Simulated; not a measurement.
# HfC/BP/TaC: conductance against the thickness of the layer, part 3 of 6

Aim: the conductance of HfC/BP/TaC junctions as the barrier thickens. The lower electrode is HfC rock salt(111), the upper one TaC rock salt(111); the barrier is BP zinc blende(111) (whole bilayers). In the first transport cell, after relaxation, the nearest pair of electrode and barrier is C–P at 2.42 Å, at a slant, at the lower face and C–B at 2.90 Å, at a slant, too long for a bond, at the upper one. A gap without bonds adds to the barrier. All share a net of side 3.217 Å, which strains the lower electrode by -2.2 %, the upper one by +1.6 % and the barrier by +0.0 %, against typed lattice constants near PBE's. The first steps treat the bulk electrodes alone.

PBE DFT, plane waves, PAW files (the session's first sound run).

So far: The structure; The strained electrode, electrode HfC rock salt(111); Layer spacing of the electrode, electrode TaC rock salt(111); Relaxation.

The structure was built from a prototype and need not be the compound's stable phase.

### Step 4. Relaxation (continued)

Relaxation path:

```
step  energy less that of the first step (eV)  largest force component (eV/Å)
   1                                   0.0000                          2.6215
   2                                  -0.8364                          2.0679
   3                                  -1.3301                          1.5821
   4                                  -1.7390                          0.8030
   5                                  -1.9243                          0.6510
   6                                  -1.9989                          0.2282
   7                                  -2.0040                          0.0581
   8                                  -2.0044                          0.0456
   9                                  -2.0051                          0.0717
  10                                  -2.0116                          0.3786
  11                                  -1.9920                          0.7336
  12                                  -2.0230                          0.4599
  13                                  -2.0043                          0.6125
  14                                  -2.0416                          0.0962
  15                                  -2.0431                          0.1604
  16                                  -2.0456                          0.0162
  17                                  -2.0456                          0.0162
```

Relaxation steps 11, 13 were tried and not accepted.

The run keeps the 6 symmetry operations that it works with, so distortions that break them were not tested.

The atoms that moved most (Å):

```
atom     dx     dy      dz  length
 C11  0.000  0.000   0.885   0.885
 C13  0.000  0.000   0.828   0.828
  C4  0.000  0.000  -0.641   0.641
  C2  0.000  0.000  -0.617   0.617
Ta12  0.000  0.000   0.581   0.581
Ta14  0.000  0.000   0.576   0.576
 Hf3  0.000  0.000  -0.409   0.409
 Hf1  0.000  0.000  -0.386   0.386
```

Numbers from this step:

* free energy: -55042.6495 eV
* Fermi energy: 6.970 eV

The largest force component on a free atom ends at 0.016 eV/Å. At one or more of this run's solves the program warned of density in the dipole ramp over its bound, where dipole, forces and levels can be off.

### Step 5. T(E) of the junction

This step: PBE DFT, plane waves, PAW files; ballistic transmission by layer matching between semi-infinite leads.

System of this step: HfC/BP/TaC. The cell holds 36 atoms: 16 C, 7 Hf, 3 P, 3 B and 7 Ta. Its edges and angles: a = 3.217 Å, b = 3.217 Å, c = 60.002 Å, α = 90.0°, β = 90.0°, γ = 120.0°. Regions: left electrode, 15 atoms (8 C and 7 Hf); barrier, 6 atoms (3 P and 3 B); right electrode, 15 atoms (8 C and 7 Ta). Vacuum lies along c.

The relaxed core is set between ideal electrode layers (this cell holds 6 atomic planes between the electrodes; where that differs from the relaxed slab, whole periods were copied in or cut out without a new relaxation), which the solver continues as semi-infinite leads. A wide energy window on a coarse mesh (12×12) shows where the Fermi level lies against the barrier's bands; the projected density of states shows how far the metals' states reach in.

The input, input.yaml:

```yaml
crystal:
  lattice:
    - [3.217, 0.0, 0.0]
    - [-1.6085, 2.786003724, 0.0]
    - [0.0, 0.0, 60.0024407756]
  atoms:
    - { symbol: C, position: [0.66666667, 0.33333333, 0.1166619209] }
    - { symbol: Hf, position: [0.0, 0.0, 0.1392967489] }
    - { symbol: C, position: [0.33333333, 0.66666667, 0.1619315769] }
    - { symbol: Hf, position: [0.66666667, 0.33333333, 0.1845664049] }
    - { symbol: C, position: [0.0, 0.0, 0.2072012329] }
    - { symbol: Hf, position: [0.33333333, 0.66666667, 0.2298360609] }
    - { symbol: C, position: [0.66666667, 0.33333333, 0.2524708889] }
    - { symbol: Hf, position: [0.0, 0.0, 0.2751057169] }
    - { symbol: C, position: [0.33333333, 0.66666667, 0.2977405449] }
    - { symbol: Hf, position: [0.66666667, 0.33333333, 0.3203753729] }
    - { symbol: C, position: [0.0, 0.0, 0.3430102009] }
    - { symbol: Hf, position: [0.33333333, 0.66666667, 0.3656450289] }
    - { symbol: C, position: [0.66666667, 0.33333333, 0.3882798569] }
    - { symbol: Hf, position: [0.0, 0.0, 0.4109146849] }
    - { symbol: C, position: [0.33333333, 0.66666667, 0.4297617031] }
    - { symbol: P, position: [0.66666667, 0.33333333, 0.4554875449] }
    - { symbol: B, position: [0.0, 0.0, 0.4679500127] }
    - { symbol: P, position: [0.0, 0.0, 0.5008526181] }
    - { symbol: B, position: [0.33333333, 0.66666667, 0.5117059255] }
    - { symbol: P, position: [0.33333333, 0.66666667, 0.5453672087] }
    - { symbol: B, position: [0.66666667, 0.33333333, 0.5532179938] }
    - { symbol: C, position: [0.0, 0.0, 0.5903602877] }
    - { symbol: Ta, position: [0.33333333, 0.66666667, 0.6066223035] }
    - { symbol: C, position: [0.66666667, 0.33333333, 0.6279081324] }
    - { symbol: Ta, position: [0.0, 0.0, 0.6491939613] }
    - { symbol: C, position: [0.33333333, 0.66666667, 0.6704797902] }
    - { symbol: Ta, position: [0.66666667, 0.33333333, 0.6917656191] }
    - { symbol: C, position: [0.0, 0.0, 0.713051448] }
    - { symbol: Ta, position: [0.33333333, 0.66666667, 0.7343372768] }
    - { symbol: C, position: [0.66666667, 0.33333333, 0.7556231057] }
    - { symbol: Ta, position: [0.0, 0.0, 0.7769089346] }
    - { symbol: C, position: [0.33333333, 0.66666667, 0.7981947635] }
    - { symbol: Ta, position: [0.66666667, 0.33333333, 0.8194805924] }
    - { symbol: C, position: [0.0, 0.0, 0.8407664213] }
    - { symbol: Ta, position: [0.33333333, 0.66666667, 0.8620522502] }
    - { symbol: C, position: [0.66666667, 0.33333333, 0.8833380791] }
kpoints:
  mp_grid: { grid: [12, 12, 1] }
scf:
  occupations: { method: fermi_dirac, width: 0.1 }
  max_iter: 150
hamiltonian:
  xc: pbe
output:
  transmission:
    kmesh: [12, 12]
    e_range: [-2.5, 2.5]
    de: 0.1
    leads: [[6, 8], [28, 30]]
  dos: { projected: true, e_range: [-6, 5], de: 0.05 }
  write_potential: true
  write_density: true
  volumetric_format: npy
  elf: true
```

Launch:

```
$ dft run input.yaml --threads 4 --pin off --max-ram 10240MiB --backend cpu --events-out ev --progress --plain --runs-dir out
```

Numbers of over 12 decimals in the logs are rounded to 6 here.

Output:

```text
[...]
Crystal: 36 atoms, lattice volume = 537.776 Å³
Basis set: ecut = 420 eV, 10689 PW (Γ)
Bands: 217, of which v1, the nominal top of the filled ones, is band 181 counted from 1 (180 counted from 0)
Symmetry: 6 space group operations
[...]
k-points: 19 of 144 (time reversal used)
[...]
SCF iter   1: F=—  HF=-186334.560773 eV  |F-HF|=—  |Δ(HF+E_count)|=         —  Δρ=2.54e-2  dr2=6.22e2  ethr=1.77e-3  ⟨swp⟩=7.2  Hψ=18519  notcnv=0  defer=80
[...]
SCF iter  12: F=-186332.750331 eV  HF=-186332.750331 eV  |F-HF|=1.87e-8  |Δ(HF+E_count)|=   1.16e-9  Δρ=6.57e-7  dr2=1.86e-8  ethr=1.00e-12  ⟨swp⟩=11.2  Hψ=45888  notcnv=0
SCF 1 converged in 12 iterations: F = -186332.750331 eV  dr2 = 1.86e-8
[...]
transmission: 101 of 1007 steps passed
transmission: 203 of 1007 steps passed
[...]
transmission: 1007 of 1007 steps passed
WARN: The input density's exchange-correlation potential varies sharply where the density is thin. Do not read a vacuum level from v_tot or v_xc, or from such a field of the output density. On a cell that repeats whose density bears no net charge and no dipole along the vacuum's axis use v_es (v_loc + v_h of the components); under efield.dipole_correction with no amplitude use v_es + v_field, which holds any external [...]
SCF converged after 12 iterations
Free energy (F): -186332.750331 eV
[...]
Internal energy: -186332.346655 eV  (E = F + TS)
E sigma→0 (E₀):  -186332.548493 eV
Entropy (-TS):   -0.403677 eV (-11.213 meV/atom)
Fermi energy:    12.177696 eV
[...]
--- Band table (eV; the first three rows and the last of 19) ---
  k-point 0: bands = [... 177 lower, 12.3254, 12.3254, 12.4376, 12.4456, 12.4456, 12.7366, 12.8110, 12.8110, ... 32 higher]
  k-point 1: bands = [... 177 lower, 12.1338, 12.4226, 12.5856, 12.5870, 12.6061, 12.7495, 12.7607, 12.9007, ... 32 higher]
  k-point 2: bands = [... 177 lower, 11.8742, 12.1326, 12.2522, 12.2553, 12.4583, 12.5607, 12.5941, 12.7395, ... 32 higher]
  k-point 18: bands = [... 177 lower, 11.5774, 11.7156, 11.9777, 12.3416, 12.8684, 12.8732, 12.8749, 13.3133, ... 32 higher]
--- Transmission ---
  basis      : 85 plane waves across, 53 finite elements along
  points     : 19, standing for a mesh of 12 x 12
  energies   : 51 from -2.500000 to 2.500000 eV about the Fermi level, 0.100000 eV apart; the leads are filled to 0.000000 eV, and channels, transmission and decay are at 0.000000 eV
  crystal 0  : Hf1C1, at the sites [6, 8], period 2.7163 Å, over 19.01 Å; its Hamiltonian steps by up to 52.6 meV: too much for a lead, lay more layers or, if its atoms are ordered, name the step of that order
    offset         : up to 0.0000 Å between an atom of the period and one for which it stands
    channels       : 3.125000e-1 a spin
    conductance    : none, the energies end too early or step too widely for 300 K: set another output.transmission.e_range or a lower de, or, where they end at an eighth of basis.ecutwfc, a higher one
    slowest decay  : 0.0714 /Å at (0.1667, 0.0000)
  crystal 1  : C1Ta1, at the sites [28, 30], period 2.5544 Å, over 17.88 Å; its Hamiltonian steps by up to 86.8 meV: too much for a lead, lay more layers or, if its atoms are ordered, name the step of that order
[...]
channels       : 1.291667e0 a spin
[...]
slowest decay  : 0.2378 /Å at (0.3333, 0.3333)
  junction   : crystal 0 to crystal 1, 16.36 to 44.17 Å
    transmission   : 3.065710e-2 a spin
[...]
```

It took 1.9 min on 4 threads of Intel Xeon 6975P-C (Granite Rapids), shared host; peak memory 4.1 GiB.

This step gave:

| Property | Result |
| --- | --- |
| free energy | -186332.7503 eV |
| Fermi energy | 12.18 eV |
| level to which the leads are filled | 0 eV from the Fermi level |
| transmission at the Fermi level (a spin, zone mean) | 0.03066 |
| channels of the lower lead | 0.3125 |
| channels of the upper lead | 1.292 |
| potential step in the lower lead | 52.6 meV |
| potential step in the upper lead | 86.8 meV |

One spin. Table of transmission, zone mean by energy, zero at the Fermi level:

```
energy (eV)  transmission, zone mean
      -2.50                    0.148
      -2.40                    0.149
      -2.20                   0.0681
      -2.10                    0.109
      -2.00                    0.124
      -1.80                    0.167
      -1.70                    0.164
      -1.60                    0.165
      -1.40                    0.147
      -1.30                    0.209
      -1.10                    0.159
      -1.00                    0.104
      -0.90                   0.0793
      -0.70                   0.0258
      -0.60                   0.0214
      -0.50                   0.0118
      -0.30                   0.0219
      -0.20                   0.0265
      -0.10                   0.0288
       0.00                   0.0307
       0.10                   0.0317
       0.20                    0.104
       0.30                   0.0881
       0.50                   0.0881
       0.60                   0.0952
       0.70                    0.108
       0.90                    0.185
       1.00                    0.236
       1.10                    0.233
       1.30                    0.179
       1.40                    0.201
       1.60                    0.150
       1.70                    0.153
       1.80                    0.138
       2.00                    0.107
       2.10                   0.0815
       2.20                   0.0646
       2.40                   0.0531
       2.50                   0.0463
```

One spin. The open channels, zone mean by energy, zero at the Fermi level:

```
energy (eV)  lower lead  upper lead
      -2.50        1.77       0.625
      -2.30        1.94       0.417
      -2.00        1.60       0.333
      -1.80        1.42       0.521
      -1.50        1.42       0.583
      -1.30        1.12       0.861
      -1.10       0.958       0.986
      -0.80       0.833       0.965
      -0.60       0.625        1.17
      -0.40         0.5        1.24
      -0.10       0.396        1.25
       0.00       0.312        1.29
       0.10        0.25        1.38
       0.40         0.5        1.33
       0.60       0.458        1.58
       0.80       0.667        1.68
       1.10       0.792        1.93
       1.30       0.944        1.85
       1.50       0.903        1.68
       1.80        1.12        2.10
       2.00        1.21        2.39
       2.30        1.29        2.39
       2.50        1.25        2.39
```

Transmission over k1 and k2. At 0.0000 eV from the Fermi level.

Values, 12 rows by 12 columns:
```
0.000 0.144 0.000 0.000 0.000 0.000 0.144 0.000 0.000 0.000 0.000 0.000
0.000 0.000 0.298 0.000 0.000 0.000 0.298 0.000 0.000 0.000 0.000 0.000
0.000 0.000 0.000 0.096 0.000 0.000 0.096 0.000 0.000 0.000 0.000 0.000
0.000 0.000 0.000 0.000 0.000 0.000 0.000 0.000 0.000 0.000 0.000 0.000
0.000 0.000 0.000 0.000 0.000 0.109 0.109 0.000 0.000 0.000 0.000 0.000
0.001 0.144 0.298 0.096 0.000 0.109 0.530 0.109 0.000 0.096 0.298 0.144
0.000 0.000 0.000 0.000 0.000 0.000 0.109 0.109 0.000 0.000 0.000 0.000
0.000 0.000 0.000 0.000 0.000 0.000 0.000 0.000 0.000 0.000 0.000 0.000
0.000 0.000 0.000 0.000 0.000 0.000 0.096 0.000 0.000 0.096 0.000 0.000
0.000 0.000 0.000 0.000 0.000 0.000 0.298 0.000 0.000 0.000 0.298 0.000
0.000 0.000 0.000 0.000 0.000 0.000 0.144 0.000 0.000 0.000 0.000 0.144
0.001 0.000 0.000 0.000 0.000 0.000 0.001 0.000 0.000 0.000 0.000 0.000
```
Columns: k1 (b1) from -0.5 to 0.417; rows upwards: k2 (b2) from -0.5 to 0.417.

Open channels of the lower lead over k1 and k2. At 0.0000 eV from the Fermi level.

Ten even steps from '0' (0.00) to '9' (3.00):
```
030000300000
003000300000
000300300000
000000000000
000009900000
633309990333
000000990000
000000000000
000000300300
000000300030
000000300003
600000600000
```
Columns: k1 (b1) from -0.5 to 0.417; rows upwards: k2 (b2) from -0.5 to 0.417.

Open channels of the upper lead over k1 and k2. At 0.0000 eV from the Fermi level.

Ten even steps from '_' (0.00) to '@' (3.00):
```
------****--------------
------**--**--------__--
******--------******----
--**----**--**----**----
----**----****----**----
--------****@@****------
------**----****----**--
------**----**--**----**
**----******--------****
----__--------**--**----
----------------****----
------**----------**----
```
Columns: k1 (b1) from -0.5 to 0.417; rows upwards: k2 (b2) from -0.5 to 0.417.

Projected DOS an atom over height of the atomic layer and energy from the Fermi level. Layers: C Hf C Hf C Hf C Hf C Hf C Hf C Hf C P B P B P B C Ta C Ta C Ta C Ta C Ta C Ta C Ta C; projections on atoms miss part of the total, and the computed bands can run out at the top of the range; a column is the mean of 3 neighbouring layers, the last of those left over.

Ten even steps from '_' (0.04 states/eV) to '@' (1.82 states/eV), each cell a mean:
```
__......______..________
....__....__..++::..--**
..::..::..__..--++==++--
..::..::..__..::**--**::
..........____::++--++::
__........____::==::==::
__..........__..--::--..
__..____........::..--..
..__________....::..::..
++______..__..__........
::______==..__........--
--__..__--..__--......==
::..........__++......::
--::--::....__________..
==++**++--....________..
==%%%%%%++..........__::
::::::::::::::::........
..........::::--::::::--
..::::::::::--++**==++==
..::......::::::%%@@%%::
________..::::..::::::..
__________......::..::..
```
Columns: height of the atomic layer (Å) from 8.36 to 51.7 (not evenly spaced); rows upwards: energy from the Fermi level (eV) from -6 to 5.

Electrostatic potential energy in the ca plane at fractional y = 0.000, with atoms of Hf and C and B and P and Ta within 0.2 Å of it. With pseudopotentials it is smooth inside the atoms' cores, unlike the true potential.

Ten even steps from '0' (-27 eV) to '9' (19 eV), each cell a mean:
```
99999999999999999998610003788888710168888873
99999999999999999998752125788877865677788886
99999999999999999998876677887766788876667888
99999999999999999998888888887645688865467888
99999999999999999998887788887655688875567888
99999999999999999998864457888777787877778887
99999999999999999998630014788888742378888875
99999999999999999998510102688888600058888873
```
Columns run along c (16.0 Å, from fractional 0.00 to 0.27 of the cell; values clipped at the 3rd and 97th percentile), rows up along a (3.2 Å). Atoms in or near the plane, at fractional coordinates: Hf at (0.14, 0.00), C at (0.21, 0.00).

ELF in the ca plane at fractional y = 0.000, with atoms of Hf and C and B and P and Ta within 0.2 Å of it. It is the smooth field of the valence electrons, not physical close to the nuclei.

Ten even steps from '0' (0.03) to '9' (0.95), each cell a mean:
```
77447742121168884000254138960155200000004763
36887410133136641121368756766886201343202688
12553111146421124553478742246875224788621355
10121122257742247765566520014554346899841111
11331122247631136664567631125664335899841133
14775210145313322332478754457886213566411477
57777621122158862010266447863576200111003787
77216852110278884000142029960035200000004741
```
Columns run along c (16.0 Å, from fractional 0.33 to 0.60 of the cell), rows up along a (3.2 Å). Atoms in or near the plane, at fractional coordinates: C at (0.34, 0.00), Hf at (0.41, 0.00), B at (0.47, 0.00), P at (0.50, 0.00), C at (0.59, 0.00).

Valence density in the ca plane at fractional y = 0.000, with atoms of Hf and C and B and P and Ta within 0.2 Å of it. It is the smooth field of the valence electrons, not physical close to the nuclei.

Ten steps, logarithmic in the rise over the least value, from '0' (0.1 e/Å³) to '9' (4.2 e/Å³), each cell a mean:
```
11345555664454200011002577764323589997432345
22345554455654212233212356654333468875433345
43445432234554323455421234555444444544444454
44444421123443334566531123456555543344555565
44445431123443334566431123455555544444555554
33345543345554222444321345554444456664444444
22345555555554211222112467764333479986433345
11245456663254200000002577764323599997422246
```
Columns run along c (16.0 Å, from fractional 0.44 to 0.71 of the cell), rows up along a (3.2 Å). Atoms in or near the plane, at fractional coordinates: B at (0.47, 0.00), P at (0.50, 0.00), C at (0.59, 0.00), Ta at (0.65, 0.00).

At the Fermi level the transmission is 0.031, as a zone mean for one spin on this coarse mesh. At the Fermi level the layers of this cell's barrier hold from 0.019 to 0.29 states an eV and atom. In the worse lead the potential repeats within 87 meV, which the program flags as too much for a lead, so G carries that doubt.

[end of part 3 of 6]

[Logs are printed without paths, hosts, clocks, repeated set-up lines and the standing remarks that a program may print on its own settings, such as how far it seeks lower states.]

[Hosts, paths, dates, database ids (printed as entryN), source tags and the programs' standing remarks are cut or masked in the printed files.]
